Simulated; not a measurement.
# Lattice dynamics of SnCl2 (model cell, started as CdI2 type), part 3 of 3

How does SnCl2 (model cell, started as CdI2 type) vibrate, and is this structure a minimum?

DFT PBEsol, scalar-relativistic, plane waves, PAW.

So far. Step 4 (Relaxing to small forces for the phonons): The largest force component left is 0.41 meV/Å and the pressure is 0.004 GPa, within the tolerances set. The cell now holds 31.57 Å³/atom. Step 5 (Linear response at the zone centre): Before it was imposed, the acoustic sum rule was missed by 8.1e-5 eV/Å² and the charge sum rule by 0.0010 e. Small misses are needed for a sound result but don't prove that mesh and cutoff are converged. The relaxed cell has a = 4.204, c = 6.187 Å (conventional setting).

The structure was built from a prototype and need not be the compound's stable phase.

## 6. Phonons on a q mesh

Stability and thermal properties need the whole zone. Linear response on a 3×3×2 q mesh gives force constants as far as a supercell of that size would, and the tensors from the zone-centre run are typed in so that the long-range dipole term is interpolated apart.

Contents of input.yaml:

```yaml
crystal:
  lattice:
    - [4.2044724114, 0.0, 0.0]
    - [-2.1022362057, 3.6411799178, 0.0]
    - [0.0, 0.0, 6.1865968417]
  atoms:
    - { symbol: Sn, position: [0.0, 0.0, 0.0] }
    - { symbol: Cl, position: [0.3333333333, 0.6666666667, 0.2403134684] }
    - { symbol: Cl, position: [0.6666666667, 0.3333333333, 0.7596865316] }
kpoints:
  mp_grid: { grid: [9, 9, 4] }
hamiltonian:
  xc: pbesol
scf:
  occupations: { method: fixed }
output:
  eigenvalues: true
phonons:
  method: dfpt
  qmesh: [3, 3, 2]
  temperatures: { t_max: 1000, t_step: 50 }
  qpath:
    path:
      - [[0.0, 0.0, 0.0], [0.5, 0.0, 0.0], [0.33333333, 0.33333333, 0.0], [0.0, 0.0, 0.0], [0.0, 0.0, 0.5], [0.5, 0.0, 0.5], [0.33333333, 0.33333333, 0.5], [0.0, 0.0, 0.5]]
      - [[0.5, 0.0, 0.5], [0.5, 0.0, 0.0]]
      - [[0.33333333, 0.33333333, 0.5], [0.33333333, 0.33333333, 0.0]]
    npoints: 10
  non_analytic_term:
    high_frequency_dielectric_tensor: [[4.7, 0.0, 0.0], [0.0, 4.7, 0.0], [0.0, 0.0, 2.9756]]
    born_effective_charges:
      - { species: Sn, tensor: [[4.2091, 0.0, 0.0], [0.0, 4.2091, 0.0], [0.0, 0.0, 1.4577]] }
      - { species: Cl, tensor: [[-2.1045, 0.0, 0.0], [0.0, -2.1045, 0.0], [0.0, 0.0, -0.7288]] }
      - { species: Cl, tensor: [[-2.1045, 0.0, 0.0], [0.0, -2.1045, 0.0], [0.0, 0.0, -0.7288]] }
    source: "zone-centre run at this cell"
```

Command:

```bash
$ dft run input.yaml --threads 4 --pin off --max-ram 7168MiB --backend cpu --events-out ev --progress --plain --runs-dir out
```

Numbers of over 12 decimals in the logs are rounded to 6 here.

Log:

```text
Warning: phonons: the dynamical matrix that this run interpolates holds no multipole term above the dipole-dipole one, and a site of this crystal is no centre of inversion, so its interpolated transverse optical and acoustic branches and sound speeds can stay off near Gamma, and the density of states and the thermodynamics with them. What a run solves at a wave vector of phonons.qpoints, Gamma apart, where the deck admits one, is free of this, and under fd what a larger phonons.supercell samples
[...]
Crystal: 3 atoms, lattice volume = 94.712 Å³
Basis set: ecut = 420 eV, 1839 PW (Γ), exchange–correlation on 60×60×90 points (8 copies of the dense FFT grid, shifted against one another)
Bands: 18, of which v1, the nominal top of the filled ones, is band 14 counted from 1 (13 counted from 0)
Symmetry: 12 space group operations
k-points: 43 of 324
[...]
SCF iter   1: F=—  HF=-8074.206285 eV  |F-HF|=—  |Δ(HF+E_count)|=         —  Δρ=3.63e-3  dr2=1.94e-2  ethr=1.77e-3  ⟨swp⟩=5.0  Hψ=3486  notcnv=0  defer=80
[...]
SCF iter   9: F=-8074.199858 eV  HF=-8074.199858 eV  |F-HF|=5.46e-12  |Δ(HF+E_count)|=  3.51e-10  Δρ=5.40e-8  dr2=3.38e-12  ethr=1.00e-12  ⟨swp⟩=10.1  Hψ=5305  notcnv=0
SCF 1 converged in 9 iterations: F = -8074.199858 eV  dr2 = 3.38e-12
[...]
DFPT response loops at q = (0, 0, 0) (fractional): preconditioner auto → none (the input reference at scf.mixing.eps_inf says where Resta's filter doesn't serve); β = 0.50; Broyden in place of MSR1
[...]
WARN: phonons: 15 modes above zero would be rigid motions if what is in doubt were free, and are counted in the zero-point energy, free energy, entropy and heat capacity. With what each adds to F at 1000 K, by the weight of its row in the mesh: 3.04 cm⁻¹ (-0.000 eV; rigid weight 1.000, of which rotation 0.000), 3.04 cm⁻¹ (-0.000 eV; rigid weight 1.000, of which rotation 0.000), 5.16 cm⁻¹ (-0.000 eV; rigid weight 1.000, of which rotation 0.000), 5.68 cm⁻¹ (-0.000 eV; rigid weight 0.999, of which rotation 0.000), 5.68 cm⁻¹ (-0.000 eV; rigid weight 0.999, of which rotation 0.000), 7.62 cm⁻¹ (-0.000 eV; [rest of the remark cut]
SCF converged after 9 iterations
Free energy (F): -8074.199858 eV
[...]
Internal energy: -8074.199858 eV  (E = F + TS)
E sigma→0 (E₀):  -8074.199858 eV
Fermi energy:    2.938800 eV
[...]
--- Band table (eV; the first three rows and the last of 43) ---
  k-point 0: bands = [... 10 lower, 0.6624, 0.6624, 1.2461, 1.6853, 5.1573, 6.8961, 6.8961, 10.0749]
  k-point 1: bands = [... 10 lower, 0.7045, 0.7045, 0.8255, 2.1139, 5.0702, 6.8464, 6.8464, 10.4105]
  k-point 2: bands = [... 10 lower, 0.5758, 0.7305, 0.7305, 2.3756, 4.9755, 6.7983, 6.7983, 11.1796]
  k-point 42: bands = [... 10 lower, -0.4116, 1.0299, 1.0299, 2.9388, 7.0332, 7.0332, 7.4371, 11.2314]
--- Phonons (Γ-DFPT): 4 representative perturbations + reference (Σ response iterations 13) ---
  ASR residual: 7.946e-5 → 0.000e0 eV/Å²; symmetrization residual: 1.172e-5 eV/Å²
  ASR residual per site (eV/Å²): 7.95e-5 2.70e-5 2.70e-5
  Γ frequencies (cm⁻¹): 0.00 0.00 0.00 57.17 57.17 147.38 147.38 172.42 182.27
--- Phonons (arbitrary-q DFPT): 6 irreducible q on the 3×3×2 mesh ---
  q = [0.0000, 0.0000, 0.0000] (star 1, of the zone-centre solve; hermiticity 4.32e-6, symmetrization 4.36e-12): -0.00 -0.00 0.00 57.17 57.17 147.38 147.38 172.42 182.27
  q = [0.0000, 0.0000, -0.5000] (star 1, 4 solved perturbations in 276 linear systems a pass and spin channel, the states on 95 of 324 k-point pairs; hermiticity 3.35e-6, symmetrization 4.18e-11): 9.17 9.17 16.77 61.86 61.86 146.19 146.19 170.69 204.91
  q = [0.0000, 0.3333, 0.0000] (star 6, 6 solved perturbations on 180 of 324 k-point pairs; hermiticity 2.34e-6, symmetrization 1.29e-11): -31.27 21.90 43.55 69.67 73.63 136.37 154.69 172.51 201.54
[...]
sum rule: each row above includes the acoustic sum rule's correction from the zone centre's row sums; it moved no ω² by more than (0.46 cm⁻¹)²
  mesh force constants: q→R imaginary residual 0.00e0; ASR residual 7.946e-5 → 0.000e0 eV/Å²; symmetrization residual 4.441e-15 eV/Å²
  interpolated dispersion: 94 rows × 9 modes
  density of states and harmonic sums: on the 18×18×10 q-mesh, interpolated from the force constants of a 3×3×2 supercell (with the dipole–dipole term of supplied tensors)
  largest difference from the sums on the solved wave vectors: F 2.31e-2 eV, S 4.81e-5 and C_V 2.49e-5 eV/K
  zero-point energy: 0.055636 eV/cell   skipped modes (ω ≤ 0): 250, of them read as no rigid motion or as one in doubt: 247 (7.654e-1 modes/cell left out, lowest -89.86 cm⁻¹)   rigid motions above zero, counted: 15   left out of the sums: 8.52e-2 of the cell's modes: C_V's classical limit lies that fraction below 3 k_B per atom; for a crystal, a wire or a layer, F and S can be off by more, and a phonons.interpolated_qmesh denser along its periods is the remedy for the sampling
```

Elapsed: 2.8 min, on 4 threads of Arm Neoverse V1, shared host; peak memory 1 GiB.

This step gave:

```
sum-rule residual before enforcement                    : 7.95e-5 eV/Å²
lowest frequency on the path                            : -89.86 cm⁻¹
highest frequency on the path or at a solved wavevector : 217.7 cm⁻¹
lowest mode on the q mesh (acoustic modes at Γ apart)   : -73.51 cm⁻¹
```

Frequencies (cm⁻¹) solved at each irreducible wavevector; negative means imaginary. Frequencies by wavevector, by row:

```csv
q in reciprocal lattice units,star,mode 1,mode 2,mode 3,mode 4,mode 5,mode 6,mode 7,mode 8,mode 9
0 0 0,1,0,0,0,57.2,57.2,147.4,147.4,172.4,182.3
0 0 -0.5,1,9.2,9.2,16.8,61.9,61.9,146.2,146.2,170.7,204.9
0 0.3333 0,6,-31.3,21.9,43.5,69.7,73.6,136.4,154.7,172.5,201.5
0 0.3333 -0.5,6,-32,11.1,43.1,68.8,73.9,137.3,157.7,169.8,191.8
0.3333 0.3333 0,2,-73.5,53.4,73.8,73.8,98.4,98.4,156.9,156.9,185.2
0.3333 0.3333 -0.5,2,-68.2,55.1,76.5,76.5,101.6,101.6,155.8,155.8,184
```

Interpolated from a 3×3×2 q mesh, with the LO-TO term (at Γ the limit along the path; where Γ stands inside the path, tables give the limit on arrival). The phonon branches at the labelled points (cm⁻¹):

```csv
point,branch 1,branch 2,branch 3,branch 4,branch 5,branch 6,branch 7,branch 8,branch 9
Γ,0,0,0,57,147,147,172,182,218
halfway,27,31,46,58,101,137,165,170,208
M,-87,-42,52,55,83,140,145,183,192
halfway,-80,52,54,67,82,122,147,174,188
K,-74,53,74,74,98,98,157,157,185
halfway,26,36,62,67,94,121,162,170,203
Γ,0,0,0,57,147,147,172,182,218
halfway,7,7,12,60,60,147,147,172,204
A,9,9,17,62,62,146,146,171,205
halfway,30,33,42,58,102,137,159,174,185
L,-90,-42,55,56,83,140,147,177,194
halfway,-79,54,56,68,83,125,149,170,189
H,-68,55,76,76,102,102,156,156,184
halfway,28,35,63,66,98,119,163,174,183
A,9,9,17,62,62,146,146,171,205
jump to L,-90,-42,55,56,83,140,147,177,194
halfway,-88,-42,54,55,83,140,146,180,193
M,-87,-42,52,55,83,140,145,183,192
jump to H,-68,55,76,76,102,102,156,156,184
halfway,-71,54,75,75,100,100,156,156,185
K,-74,53,74,74,98,98,157,157,185
```

The phonon branches as a text plot (rows in cm⁻¹):

```
    211 |****             ****
    198 |    ****       **    *******   ****          *******
    186 |**     ********     *       ***    **********    *******
    173 |*******  **   **********************      *******
    160 |   **      *** **           ****    ********        ****
    147 |***  ******* **    *********    *****       ********
    134 | ********        ***        *******         ** *****
    122 |         **     * *         *      *      ***
    109 |           * *** *         *        ******   *
     96 |   *        **  *            *       ***  *         ****
     83 |    * ****** ***          *   * **********     *****
     70 |    **    ****  *             **   ***** **         ****
     57 |****  ********************** *  ********* **************
     45 |   ****        *  *         ****         *  *
     32 |  ***    *      ****       ****           ****
     19 | **               ***   ***** *            ****
      6 |**  **             *********                  *
     -7 |
    -19 |               *               *         *
    -32 |      * *                         *
    -45 |     * *      *                ***             *****
    -58 |                                        *
    -71 |      *    ***                      ****            ****
    -83 |       ****                     ****           *****
         Γ      M    K        Γ   A       L   H       A|L  M|H  K
```

Tetrahedra on a 18×18×10 mesh, mean over bins of 5 cm-1. Interpolated from a 3×3×2 q mesh. Phonon density of states against wavenumber; read off at these points:

```csv
wavenumber (cm⁻¹),phonon density of states (1/cm⁻¹/cell)
-92,0
-82,0.0120
-78,0.0147
-68,0.0160
-58,0.00731
-52,0.00659
-42,0.00501
-32,0.00843
-28,0.00695
-18,0.00446
-8,0.00443
-2,0.00453
8,0.00982
18,0.0222
22,0.0287
32,0.0440
42,0.0319
48,0.0405
58,0.114
68,0.0496
78,0.0565
82,0.0912
92,0.0119
102,0.00879
108,0.0175
118,0.0261
128,0.0323
132,0.0416
142,0.0151
152,0.0599
158,0.0404
168,0.0532
172,0.119
178,0.0290
182,0.00987
192,0.0662
202,0.0196
208,0.00929
218,3.3e-4
```

The partial phonon density of states has structure finer than the step of the table below, so its rows give means over 10 cm⁻¹, whole bins alone (the curve runs from -98 to 234 cm⁻¹). Peaks (cm⁻¹: height): Cl -70.9: 0.0211, 58.4: 0.0453, 81.4: 0.0397, 135.6: 0.0506, 150.2: 0.0519, 171.0: 0.0868, 189.8: 0.0539; Sn 27.1: 0.0298, 54.3: 0.0852, 81.4: 0.0448, 171.0: 0.0187.

Phonopy on the run's constants, 15x15x9 mesh, Gaussian sigma 2.4 cm-1. Interpolated from a 3×3×2 q mesh. Table of partial phonon density of states by wavenumber; means over each step; values in 1/cm⁻¹/cell:

```csv
wavenumber (cm⁻¹),Cl,Sn
-90,0.00391,2.4e-4
-80,0.0133,7.4e-4
-70,0.0177,9.4e-4
-60,0.00635,7.0e-4
-50,0.00672,0.00112
-40,0.00399,0.00110
-30,0.00904,0.00277
-20,0.00551,0.00141
-10,6.3e-5,1.6e-5
0,3.7e-4,5.4e-4
10,0.00550,0.00775
20,0.0109,0.0160
30,0.0135,0.0271
40,0.0156,0.0180
50,0.0242,0.0416
60,0.0379,0.0523
70,0.0200,0.0206
80,0.0308,0.0340
90,0.0125,0.00796
100,0.00641,0.00193
110,0.0178,0.00339
120,0.0238,0.00280
130,0.0349,0.00178
140,0.0369,8.3e-4
150,0.0463,0.00485
160,0.0345,0.00911
170,0.0639,0.0160
180,0.0245,0.00754
190,0.0484,0.00692
200,0.0194,0.00698
210,0.00483,0.00254
220,4.5e-4,2.6e-4
```

Symmetry leaves 6 wavevectors to solve. The lowest mode among them, the acoustic zeros apart, lies at q = (0.333, 0.333, 0) and is imaginary, 73.5i cm⁻¹, so the energy falls along it. Between them the interpolated path dips to 90i cm⁻¹.

## 7. Isotope substitution, element Cl, natural mass 35.45 amu

An isotope changes the mass and not the force constants, so no new electronic calculation is needed; the shifts show which modes move this element.

The same force constants with the mass of Cl changed from 35.450 to 36.966 u (phonopy, no LO-TO term). Both lists are sorted by frequency; levels can cross, so a row need not hold one and the same mode. Modes under 3 cm⁻¹ are left out. Isotope shifts, by row:

```csv
q,rank,natural mass (cm⁻¹),changed mass (cm⁻¹)
0 0 0,4,57.17,56.43
0 0 0,5,57.17,56.43
0 0 0,6,147.4,144.3
0 0 0,7,147.4,144.3
0 0 0,8,172.4,168.8
0 0 0,9,182.3,179.9
0 0 -0.5,1,9.17,9.11
0 0 -0.5,2,9.17,9.11
0 0 -0.5,3,16.77,16.64
0 0 -0.5,4,61.86,60.98
0 0 -0.5,5,61.86,60.98
0 0 -0.5,6,146.2,143.2
0 0 -0.5,7,146.2,143.2
0 0 -0.5,8,170.7,167.2
0 0 -0.5,9,204.9,202.2
0 0.3333 0,1,-31.27,-30.83
0 0.3333 0,2,21.9,21.58
0 0.3333 0,3,43.55,43.27
0 0.3333 0,4,69.67,68.79
0 0.3333 0,5,73.63,73.16
0 0.3333 0,6,136.4,133.6
0 0.3333 0,7,154.7,151.9
0 0.3333 0,8,172.5,169.4
0 0.3333 0,9,201.5,198.7
0 0.3333 -0.5,1,-32.03,-31.57
0 0.3333 -0.5,2,11.08,10.9
0 0.3333 -0.5,3,43.1,42.89
0 0.3333 -0.5,4,68.78,67.9
0 0.3333 -0.5,5,73.91,73.45
0 0.3333 -0.5,6,137.3,134.5
0 0.3333 -0.5,7,157.7,155
0 0.3333 -0.5,8,169.8,167.1
0 0.3333 -0.5,9,191.8,188.7
```

A mode of this element alone would shift by -2.07 %. The highest zone-centre frequency without the field goes from 182.3 to 179.9 cm⁻¹ (-1.3 %). The product of the frequency ratios over all optical modes at Γ is 0.903; the product rule, (m/m′)^(3k/2) (M′/M)^(3/2) with k = 2 such atoms and M the mass of the cell, gives 0.903.

## 8. Isotope substitution, element Sn, natural mass 118.71 amu

The same for Sn, from 118.71 to 123.91 u.

A mode of this element alone would shift by -2.12 %. The highest zone-centre frequency without the field goes from 182.3 to 180.8 cm⁻¹ (-0.8 %). The product of the frequency ratios over all optical modes at Γ is 0.977; the product rule, (m/m′)^(3k/2) (M′/M)^(3/2) with k = 1 such atoms and M the mass of the cell, gives 0.977.

## 9. Results

```yaml
space_group_after_relaxation_within_0p01_a: P-3m1
volume_per_atom: 31.6 Å³
gap_on_the_k_mesh: 2.04 eV
highest_optical_mode_at_the_zone_centre_no_lo_to_term: 182 cm⁻¹
top_of_the_zone_centre_spectrum_with_the_field: 218 cm⁻¹
lowest_optical_zone_centre_mode: 57.2 cm⁻¹
mean_high_frequency_dielectric_constant: 4.13
mean_static_dielectric_constant: 46.7
largest_born_charge_third_of_the_trace: 3.29 e
lowest_mode_on_the_q_mesh_acoustic_modes_at_gamma_apart: -73.5 cm⁻¹
highest_frequency_on_the_path_or_at_a_solved_wavevector: 218 cm⁻¹
imaginary_modes_on_the_3x3x2_q_mesh: yes
```

In words: Modes are clearly imaginary (beyond 10i cm⁻¹) at 4 of the 6 irreducible wavevectors, most at q = (0.333, 0.333, 0) (73.5i cm⁻¹), so this structure is not a minimum of the energy. Without the field, the optical modes at Γ span 57 to 182 cm⁻¹. With the macroscopic field of the longitudinal modes the top of the zone-centre spectrum lies at 218 cm⁻¹, against 182 cm⁻¹ without it. Lattice motion raises the mean dielectric constant from 4.125 to 46.67. The strongest infrared line is at 57 cm⁻¹. Averaged over orientations, the strongest Raman line at 532 nm and 300 K is at 172 cm⁻¹. The tensors are the static, non-resonant ones, while 532 nm light (2.33 eV) lies above the computed gap. The program warns that the interpolation holds no quadrupole term, so branches close to Γ can be off in this crystal. Spin-orbit coupling is left out, which can matter for the heavy elements here. The starting cell was built on a prototype and not taken from a measurement, so the phase need not exist. These are harmonic frequencies at zero temperature: anharmonic shifts, linewidths and thermal expansion are left out.

[Logs are printed without paths, hosts, clocks, repeated set-up lines and the standing remarks that a program may print on its own settings, such as how far it seeks lower states.]

[Hosts, paths, dates, database ids (printed as entryN), source tags and the programs' standing remarks are cut or masked in the printed files.]
